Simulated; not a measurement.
# AlCl3 bilayer (AB) in a perpendicular field, part 2 of 2

What dipole does a perpendicular field induce in the AlCl3 bilayer (AB), and does the gap follow? A positive field points along +c.

Plane-wave DFT, PBE-D4, built-in PAW.

So far, gap on the k-mesh (eV): step 2 (relaxing the slab) 5.47; step 4 (atoms held, field 0.1 V/Å) 5.31; step 5 (atoms held, field -0.1 V/Å) 5.31; step 6 (atoms held, field 0.5 V/Å) 4.41; step 7 (single point, field -0.3 V/Å) 4.88.

### Step 9. Field on, atoms free, field 0.1 V/Å

This step: plane-wave DFT, PBE-D4, built-in PAW.

Now the atoms may follow the field. A weak field makes forces of meV/Å to tens of meV/Å, so the force tolerance is set well below the usual one.

input.yaml

```yaml
crystal:
  lattice:
    - [5.9415873169, 0.0, 0.0]
    - [-2.9707936584, 5.1455655552, 0.0]
    - [0.0, 0.0, 26.5617309664]
  atoms:
    - { symbol: Cl, position: [0.6425052094, -6.3436e-05, 0.3388333393] }
    - { symbol: Cl, position: [6.3436e-05, 0.6425686454, 0.3388333393] }
    - { symbol: Cl, position: [0.3574313546, 0.3574947906, 0.3388333393] }
    - { symbol: Al, position: [0.3333333333, 0.6666666667, 0.3891024266] }
    - { symbol: Al, position: [0.6666666667, 0.3333333333, 0.3890627345] }
    - { symbol: Cl, position: [0.3571496979, 0.0002097658, 0.4392231047] }
    - { symbol: Cl, position: [-0.0002097658, 0.3569399321, 0.4392231047] }
    - { symbol: Cl, position: [0.6430600679, 0.6428503021, 0.4392231047] }
    - { symbol: Cl, position: [0.3095169688, 0.3331235675, 0.5607768953] }
    - { symbol: Cl, position: [0.6668764325, 0.9763934013, 0.5607768953] }
    - { symbol: Cl, position: [0.0236065987, 0.6904830312, 0.5607768953] }
    - { symbol: Al, position: [0.0, 0.0, 0.6109372655] }
    - { symbol: Al, position: [0.3333333333, 0.6666666667, 0.6108975734] }
    - { symbol: Cl, position: [0.0241614573, 0.3333967694, 0.6611666607] }
    - { symbol: Cl, position: [0.6666032306, 0.6907646879, 0.6611666607] }
    - { symbol: Cl, position: [0.3092353121, 0.9758385427, 0.6611666607] }
kpoints:
  mp_grid: { grid: [6, 6, 1] }
hamiltonian:
  xc: pbe
  dispersion: d4
scf:
  occupations: { method: fermi_dirac, width: 0.05 }
  convergence: { dr2_threshold: 1.0e-10 }
efield:
  axis: 3
  dipole_correction: true
  ramp_position: 0.9518
  ramp_width: 0.0964
  amplitude: 0.1
relax:
  f_tol: 0.001
  max_steps: 60
output:
  write_potential: true
  write_density: true
  volumetric_format: npy
```

On the command line:

```sh
$ dft run input.yaml --threads 4 --pin off --max-ram 6144MiB --backend cpu --events-out ev --progress --plain --runs-dir out
```

The job ended after 23 s (4 threads of Intel Xeon Platinum 8488C (Sapphire Rapids), shared host; peak memory 1.4 GiB; 88 s of CPU time).

Hardly anything moved in the relaxation; the energy changed by under 0.2 meV an atom.

This step gave:

```
gap on the k-mesh       : 5.345 eV
dipole along the normal : 0.1415 e·Å
```

The relaxation took 4 steps and lowered the energy by 6.1e-4 eV; the largest force on the free atoms ends at 7.7e-4 eV/Å.

The dipole is 0.141 e·Å, and the gap on the mesh 5.345 eV.

### Step 10. Relaxing in the field, field -0.1 V/Å

The opposite sign, again from the field-free geometry; the difference of the two cancels what relaxes without a field.

input.yaml: that of step 9 with these lines changed.

```diff
@@ -35,3 +35,3 @@
   ramp_width: 0.0964
-  amplitude: 0.1
+  amplitude: -0.1
 relax:
```

The job ended after 23 s (4 threads; peak memory 1.4 GiB).

Hardly anything moved in the relaxation; the energy changed by under 0.2 meV an atom.

Numbers from this step:

```
dipole along the normal : -0.1415 e·Å
```

The relaxation took 4 steps and lowered the energy by 6.1e-4 eV; the largest force on the free atoms ends at 7.7e-4 eV/Å.

The dipole is -0.141 e·Å, and the gap on the mesh 5.345 eV.

### Step 11. Response, atoms relaxed

This step: plane-wave DFT, PBE-D4, built-in PAW; response to a field along the normal, atoms relaxed.

The same analysis on the two relaxed runs holds the ionic part too; their mesh is coarser, so small differences from the held value can come from that.

Numbers from this step:

```
equivalent conductor thickness p/(ε₀AE) : 8.372 Å
```

Dipole of the cell against applied field:

| applied field (V/Å) | dipole of the cell (e·Å) |
| --- | --- |
| -0.1000 | -0.141 |
| 0.1000 | 0.141 |

Local field over the applied field, running mean. From the potentials at -0.1 and 0.1 V/Å; running mean over 2.5 Å. Local field over applied field against z:

| z (Å) | local field over applied field |
| --- | --- |
| 5 | 0.999 |
| 6 | 0.983 |
| 7 | 0.826 |
| 8 | 0.647 |
| 9 | 0.247 |
| 10 | -0.0140 |
| 11 | 0.0711 |
| 12 | 0.377 |
| 13 | 0.497 |
| 14 | 0.568 |
| 15 | 0.220 |
| 16 | -0.0131 |
| 17 | 0.105 |
| 18 | 0.450 |
| 19 | 0.704 |
| 20 | 0.936 |
| 21 | 0.995 |
| 22 | 1.000 |

The induced electron density oscillates, so the rows of the table below give means over windows of 2.8 Å about each position, cut where the curve ends. Its maxima inside the range that stand out by 2 % of the span (Å: e/Å³ per V/Å): 8.3: 0.00919, 11.1: 0.00945, 14.2: 0.00938, 17.0: 0.00919. Its minima: 9.6: -0.00918, 12.4: -0.00936, 15.5: -0.00946, 18.3: -0.00921.

Electrons, planar mean, per unit field. Induced electron density against z; means over each step:

| z (Å) | induced electron density (e/Å³ per V/Å) |
| --- | --- |
| 5.53 | 9.1e-5 |
| 8.33 | 0.00173 |
| 11.13 | -3.4e-4 |
| 13.93 | 0.00129 |
| 16.73 | -3.9e-4 |
| 19.53 | -0.00238 |
| 22.33 | -5.7e-6 |

The induced dipole is that of a conductor 8.37 Å thick.

### Step 12. A changed input

This step: plane-wave DFT, PBE-D4, built-in PAW.

A run with a changed input: it repeats the earlier run at 0.1 V/Å with kpoints.mp_grid.grid from [12, 12, 1] to [15, 15, 1] and total_charge to -1.

input.yaml: that of step 10 with these lines changed.

```diff
@@ -23,3 +23,6 @@
 kpoints:
-  mp_grid: { grid: [6, 6, 1] }
+  mp_grid: { grid: [15, 15, 1] }
+  band_path:
+    path: [[0, 0, 0], [0.5, 0, 0], [0.33333333, 0.33333333, 0], [0, 0, 0]]
+    npoints: 16
 hamiltonian:
@@ -35,6 +38,3 @@
   ramp_width: 0.0964
-  amplitude: -0.1
-relax:
-  f_tol: 0.001
-  max_steps: 60
+  amplitude: 0.1
 output:
@@ -43 +43,2 @@
   volumetric_format: npy
+total_charge: -1
```

It took 0.02 s on 4 threads; peak memory 0.042 GiB.

The input was rejected at the start.

The program's message: “Error: efield: with total_charge ≠ 0 without external_charges — the saw-weighted dipole of a charged cell depends on the ramp position (the isolated-slab reference a dipole correction restores does no …”

### Step 13. A changed input

An input spoilt on purpose, to show how the run answers: it repeats the earlier run at 0.1 V/Å with efield.axis from 3 to 0, and scf.max_iter set to 50.

input.yaml: that of step 12 with these lines changed.

```diff
@@ -23,3 +23,3 @@
 kpoints:
-  mp_grid: { grid: [15, 15, 1] }
+  mp_grid: { grid: [12, 12, 1] }
   band_path:
@@ -33,4 +33,5 @@
   convergence: { dr2_threshold: 1.0e-10 }
+  max_iter: 50
 efield:
-  axis: 3
+  axis: 0
   dipole_correction: true
@@ -43,2 +44 @@
   volumetric_format: npy
-total_charge: -1
```

Elapsed: 0.02 s, on 4 threads; peak memory 0.042 GiB.

The program refused the input before any cycle.

The program's message: “Error: invalid value for `efield.axis`: must be in [1, 3]; got 0”

The fault put into the input: an axis of 0, outside the range 1 to 3.

### Step 14. Summary of results

| Property | Result |
| --- | --- |
| gap without field | 5.47 eV |
| ionisation energy, upper face | 7.90 eV |
| electron affinity, upper face | 2.43 eV |
| equivalent conductor thickness, atoms held | 7.64 Å |
| equivalent conductor thickness, atoms relaxed | 8.37 Å |

The induced dipole equals that of a perfect conductor 7.64 Å thick, while the outer atoms lie 8.56 Å apart; an out-of-plane ε follows only once a thickness t is chosen, by 1 − 1/ε = 7.64 Å / t. The gap goes from 5.47 eV to 4.41 eV at 0.5 V/Å. In a field the lowest empty level of a wide-gap layer can be a state in the vacuum, whose place depends on the cell. Letting the atoms follow the field adds 0.73 Å to the equivalent conductor thickness: the ionic part of the response. With the field reversed the gap is 4.88 eV at -0.3 V/Å. Semilocal functionals give gaps that are too small, and excitons are not included.

[Logs are printed without paths, hosts, clocks, repeated set-up lines and the standing remarks that a program may print on its own settings, such as how far it seeks lower states.]

[Hosts, paths, dates, database ids (printed as entryN), source tags and the programs' standing remarks are cut or masked in the printed files.]

[Maps of the electrostatic potential energy from the program leave out the sawtooth potential of an applied field or a dipole correction, so their vacuum need not be flat; planar profiles and work functions include it.]
